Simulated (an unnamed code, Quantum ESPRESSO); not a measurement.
# InP(110), 5 layers: simulated STM images, part 5 of 5

Aim: filled- and empty-state images of InP(110), 5 layers in the Tersoff-Hamann picture.

Quantum ESPRESSO 7.5; plane-wave DFT, PBE, GBRV ultrasoft pseudopotentials; geometry and cross-check by the unnamed code with PAW datasets.

So far. Step 2 (Geometry from the unnamed code): The relaxation lowers the energy by 119 meV an atom. Held were the atoms numbered 5 and 6; the forces quoted are those on the free ones. Step 4 (Electrostatic potential): The vacuum is flat to 0.1 meV/Å, so its level is well defined. Inside the slab the curve depends on the local part of the pseudopotentials; only the vacuum level has a meaning of its own.

## Step 11: Ground state, with K_POINTS = [1, 1, 1]

One more run, with a changed input.

File scf.bad.in:

```
&control
  prefix = 'scf.bad'
  outdir = './out'
  pseudo_dir = './pseudo'
  calculation = 'scf'
  tprnfor = .true.
/
&system
  ibrav = 0
  nat = 10
  ntyp = 2
  ecutwfc = 40
  ecutrho = 200
  occupations = 'smearing'
  smearing = 'gaussian'
  degauss = 0.01
/
&electrons
  conv_thr = 1e-07
  mixing_beta = 0.4
  electron_maxstep = 50
  mixing_mode = 'local-TF'
/
ATOMIC_SPECIES
  In  114.8180  in_pbe_v1.4.uspp.F.UPF
  P   30.9738  p_pbe_v1.5.uspp.F.UPF
CELL_PARAMETERS angstrom
  5.96000000000000 0.00000000000000 0.00000000000000
  0.00000000000000 4.21435641590000 0.00000000000000
  0.00000000000000 0.00000000000000 24.42871283170000
ATOMIC_POSITIONS crystal
  In  0.065443063458 -0.000000000000 0.345447475618
  P   0.275974422357 0.500000000000 0.318594107618
  In  0.492997826608 0.500000000000 0.410804822268
  P   0.743919780476 -0.000000000000 0.414188789225
  In  0.000000000000 0.000000000000 0.500000000000
  P   0.250000000000 0.500000000000 0.500000000000
  In  0.492997826608 0.500000000000 0.589195177732
  P   0.743919780476 -0.000000000000 0.585811210775
  In  0.065443063458 -0.000000000000 0.654552524382
  P   0.275974422357 0.500000000000 0.681405892382
K_POINTS automatic
  1 1 1 0 0 0
```

Launch:

```
> OMP_NUM_THREADS=1 mpirun -n 8 pw.x -nk 1 -in scf.bad.in > scf.bad.out
```

Log:

```text
[banner, memory and clock lines left out]
Program PWSCF v.7.5 starts
[citation notice left out]

[...]
Message from routine setup:
[...]
bravais-lattice index     =            0
     lattice parameter (alat)  =      11.2628  a.u.
     unit-cell volume          =    4140.7090 (a.u.)^3
     number of atoms/cell      =           10
     number of atomic types    =            2
     number of electrons       =        90.00
     number of Kohn-Sham states=           54
     kinetic-energy cutoff     =      40.0000  Ry
     charge density cutoff     =     200.0000  Ry
     scf convergence threshold =      1.0E-07
     mixing beta               =       0.4000
     number of iterations used =            8  local-TF  mixing
     Exchange-correlation=  SLA  PW   PBX  PBC
                           (   1   4   3   4   0   0   0)

[...]
PseudoPot. # 1 for In read from file:
     ./pseudo/in_pbe_v1.4.uspp.F.UPF
     Pseudo is Ultrasoft + core correction, Zval = 13.0
     Generated by new atomic code, or converted to UPF format
     Using radial grid of  889 points,  6 beta functions with:
                l(1) =   0
                l(2) =   0
                l(3) =   1
                l(4) =   1
                l(5) =   2
                l(6) =   2
     Q(r) pseudized with  6 coefficients,  rinner =    1.400   1.400   1.400
                                                       1.400   1.400

     PseudoPot. # 2 for P  read from file:
     ./pseudo/p_pbe_v1.5.uspp.F.UPF
     Pseudo is Ultrasoft + core correction, Zval =  5.0
     Generated by new atomic code, or converted to UPF format
     Using radial grid of  903 points,  6 beta functions with:
                l(1) =   0
                l(2) =   0
                l(3) =   1
                l(4) =   1
                l(5) =   2
                l(6) =   2
     Q(r) pseudized with  8 coefficients,  rinner =    1.300   1.300   1.300
                                                       1.300   1.300

     atomic species   valence    mass     pseudopotential
     In               13.00   114.81800     In( 1.00)
     P                 5.00    30.97380     P ( 1.00)

      4 Sym. Ops. (no inversion) found

[...]
number of k points=     1  Gaussian smearing, width (Ry)=  0.0100
[...]
Dense  grid:   197543 G-vectors     FFT dimensions: (  54,  36, 216)

     Smooth grid:   141393 G-vectors     FFT dimensions: (  45,  36, 192)

     Initial potential from superposition of free atoms

     starting charge      82.4992, renormalised to      90.0000

     negative rho (up, down):  6.833E-04 0.000E+00
     Starting wfcs are   65 randomized atomic wfcs

     Self-consistent Calculation

     iteration #  1     ecut=    40.00 Ry     beta= 0.40
     Davidson diagonalization with overlap
     ethr =  1.00E-02,  avg # of iterations =  3.0

     negative rho (up, down):  9.115E-03 0.000E+00

     total energy              =    -745.57742423 Ry
     estimated scf accuracy    <      12.60397508 Ry

     iteration #  2     ecut=    40.00 Ry     beta= 0.40
[...]
negative rho (up, down):  4.660E-02 0.000E+00

[...]
total energy              =    -743.40400889 Ry
     estimated scf accuracy    <       4.90762094 Ry

     iteration #  3     ecut=    40.00 Ry     beta= 0.40
[...]
negative rho (up, down):  6.479E-02 0.000E+00

[...]
total energy              =    -744.25676634 Ry
     estimated scf accuracy    <       0.21502444 Ry

     iteration #  4     ecut=    40.00 Ry     beta= 0.40
[...]
negative rho (up, down):  7.285E-02 0.000E+00

[...]
total energy              =    -744.27478800 Ry
     estimated scf accuracy    <       0.05913387 Ry

     iteration #  5     ecut=    40.00 Ry     beta= 0.40
[...]
negative rho (up, down):  6.825E-02 0.000E+00

[...]
total energy              =    -744.28176870 Ry
     estimated scf accuracy    <       0.01761060 Ry

     iteration #  6     ecut=    40.00 Ry     beta= 0.40
[...]
negative rho (up, down):  5.789E-02 0.000E+00

[...]
total energy              =    -744.28110227 Ry
     estimated scf accuracy    <       0.00630789 Ry

[...]
iteration # 12     ecut=    40.00 Ry     beta= 0.40
[...]
negative rho (up, down):  3.808E-04 0.000E+00

[...]
total energy              =    -744.27858403 Ry
     estimated scf accuracy    <       0.00000883 Ry

     iteration # 13     ecut=    40.00 Ry     beta= 0.40
[...]
negative rho (up, down):  3.255E-04 0.000E+00

[...]
total energy              =    -744.27858902 Ry
     estimated scf accuracy    <       0.00000170 Ry

     iteration # 14     ecut=    40.00 Ry     beta= 0.40
[...]
negative rho (up, down):  3.323E-04 0.000E+00

[...]
total energy              =    -744.27858917 Ry
     estimated scf accuracy    <       0.00000023 Ry

     iteration # 15     ecut=    40.00 Ry     beta= 0.40
[...]
negative rho (up, down):  3.747E-04 0.000E+00

[...]
End of self-consistent calculation

          k = 0.0000 0.0000 0.0000 ( 17623 PWs)   bands (ev):

   -14.5240 -14.5210 -14.4696 -14.4604 -14.4101 -14.4037 -14.3870 -14.3859
   -14.3852 -14.3595 -14.3584 -14.3579 -14.3203 -14.3143 -14.2896 -14.2630
   -14.2561 -14.2183 -14.2124 -14.1933 -14.1896 -14.1536 -14.1533 -14.1070
   -14.1058 -11.0147 -10.4200  -9.5959  -9.1128  -8.9601  -5.6034  -5.0024
    -4.1082  -3.5115  -2.6849  -2.5509  -2.0840  -2.0405  -1.6192  -1.5868
    -0.8464  -0.5109  -0.4613  -0.2712   0.0096   0.8337   1.7532   1.7691
     2.1928   2.2632   2.7186   3.2491   3.7501   3.9697

     the Fermi energy is     0.4216 ev

!    total energy              =    -744.27858927 Ry
     estimated scf accuracy    <       0.00000005 Ry
     smearing contrib. (-TS)   =      -0.00000117 Ry
     internal energy E=F+TS    =    -744.27858810 Ry

     The total energy is F=E-TS. E is the sum of the following terms:
     one-electron contribution =   -3337.51552997 Ry
     hartree contribution      =    1707.24295938 Ry
     xc contribution           =    -218.53022703 Ry
     ewald contribution        =    1104.52420953 Ry

     convergence has been achieved in  15 iterations

     negative rho (up, down):  3.747E-04 0.000E+00

     Forces acting on atoms (cartesian axes, Ry/au):

     atom    1 type  1   force =    -0.00967296    0.00000000   -0.00396999
     atom    2 type  2   force =     0.01915624    0.00000000   -0.02644708
     atom    3 type  1   force =    -0.01332292    0.00000000    0.00121083
     atom    4 type  2   force =     0.00255110    0.00000000   -0.00979734
     atom    5 type  1   force =    -0.01059380    0.00000000    0.00000000
     atom    6 type  2   force =     0.01317089    0.00000000    0.00000000
     atom    7 type  1   force =    -0.01332292    0.00000000   -0.00121083
     atom    8 type  2   force =     0.00255110   -0.00000000    0.00979734
     atom    9 type  1   force =    -0.00967296   -0.00000000    0.00396999
     atom   10 type  2   force =     0.01915624    0.00000000    0.02644708

     Total force =     0.056569     Total SCF correction =     0.000300

[...]
```

Residual by cycle:

cycle, log10 residual and a bar from the least value:
```
        1        1.1 ##############################
        2        0.7 #############################
        4       -1.2 ######################
        5       -1.8 ####################
        6       -2.2 ##################
        7       -2.5 #################
        9       -2.9 ################
       10       -3.7 #############
       11       -4.2 ###########
       12       -5.1 ########
       14       -6.6 ##
       15       -7.3
```

The SCF loop closed, but a setting was changed on purpose, so the numbers serve as a test and not as the result.

The fault put into the input: the zone centre alone in the plane of the slab (K_POINTS = [1, 1, 1]).

Beside the run it was changed from:

| quantity | this run | unchanged run | difference |
| --- | --- | --- | --- |
| free energy (eV) | -10126.43 | -10136.33 | 9.9 |
| SCF iterations | 15 | 16 |  |

The free energy moves by +9.9e+02 meV an atom.

## Step 12: Results

```yaml
corrugation_minus_2_to_0_ev_current_set_at_3p5_a: 1.19 Å
corrugation_0_to_2_ev_current_set_at_2p5_a: 0.93 Å
corrugation_0_to_2_ev_current_set_at_3p5_a: 0.56 Å
corrugation_minus_1_to_0_ev_current_set_at_3p5_a: 1.16 Å
```

In words: The largest range of heights, 1.19 Å, belongs to the window -2 to 0 eV. For filled states (-2 to 0 eV) the brightest point lies 0.1 Å, in the plane, from a top P atom, and the map's contrast (largest over least) is 41. For empty states (0 to 2 eV) the brightest point lies 0.4 Å, in the plane, from a lower In atom (0.7 Å under the top plane), and the map's contrast (largest over least) is 5.1. A free electron at the Fermi level would decay with κ = 0.512 √4.68 = 1.11 1/Å; the first window decays with 1.32 1/Å, as deeper states and momentum along the surface both add to κ. Corrugations from the two codes differ by at most 0.03 Å. The images are Tersoff-Hamann maps for an s-wave tip at heights below those of a real microscope, with no tip-induced band bending. The Fermi level lies inside the gap, where the smearing puts it; windows count from there.

[Logs are printed without paths, hosts, clocks, repeated set-up lines and the standing remarks that a program may print on its own settings, such as how far it seeks lower states.]

[Hosts, paths, dates, database ids (printed as entryN), source tags and the programs' standing remarks are cut or masked in the printed files.]

[Maps of the electrostatic potential energy from the unnamed code leave out the sawtooth potential of an applied field or a dipole correction, so their vacuum need not be flat; planar profiles and work functions include it.]
